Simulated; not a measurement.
Computed results, one entry a study.

**5-layer 1T-CaCl2 (AA) in a perpendicular field**

The cell holds 15 atoms: 10 Cl and 5 Ca. Its edges and angles: a = 4.077 Å, b = 4.077 Å, c = 43.802 Å, α = 90.0°, β = 90.0°, γ = 120.0°. Regions: layer 1: 1T-CaCl2, 3 atoms (2 Cl and 1 Ca); layer 2: 1T-CaCl2, 3 atoms (2 Cl and 1 Ca); layer 3: 1T-CaCl2, 3 atoms (2 Cl and 1 Ca); layer 4: 1T-CaCl2, 3 atoms (2 Cl and 1 Ca); layer 5: 1T-CaCl2, 3 atoms (2 Cl and 1 Ca). Vacuum lies along c.

```
method                                     : plane-wave DFT, PBE-D3(BJ), built-in PAW (and 1 further level or step)
program                                    : unnamed code
settings of one run                        : cutoff 420 eV, 12×12×1 k-mesh, Fermi-Dirac occupations, smearing width 0.02585 eV, 5 layers, stack 5-layer 1T-CaCl2 (AA), PAW set soft 2
cost                                       : 6 runs, 25 min in all on 4 threads of Arm Neoverse N1, shared host (the runs of this entry)
notes                                      : The program’s warnings: xc potential rough in thin density. Semilocal functionals give gaps that are too small, and excitons are not included.
gap without field                          : 5.30 eV
ionisation energy, upper face              : 7.88 eV
electron affinity, upper face              : 2.58 eV
equivalent conductor thickness, atoms held : 17.7 Å
```

The induced dipole equals that of a perfect conductor 17.69 Å thick, while the outer atoms lie 25.80 Å apart; an out-of-plane ε follows only once a thickness t is chosen, by 1 − 1/ε = 17.69 Å / t. The gap goes from 5.30 eV to 3.06 eV at 0.3 V/Å. In a field the lowest empty level of a wide-gap layer can be a state in the vacuum, whose place depends on the cell.

[Logs are printed without paths, hosts, clocks, repeated set-up lines and the standing remarks that a program may print on its own settings, such as how far it seeks lower states.]

[Hosts, paths, dates, database ids (printed as entryN), source tags and the programs' standing remarks are cut or masked in the printed files.]

[Maps of the electrostatic potential energy from the program leave out the sawtooth potential of an applied field or a dipole correction, so their vacuum need not be flat; planar profiles and work functions include it.]
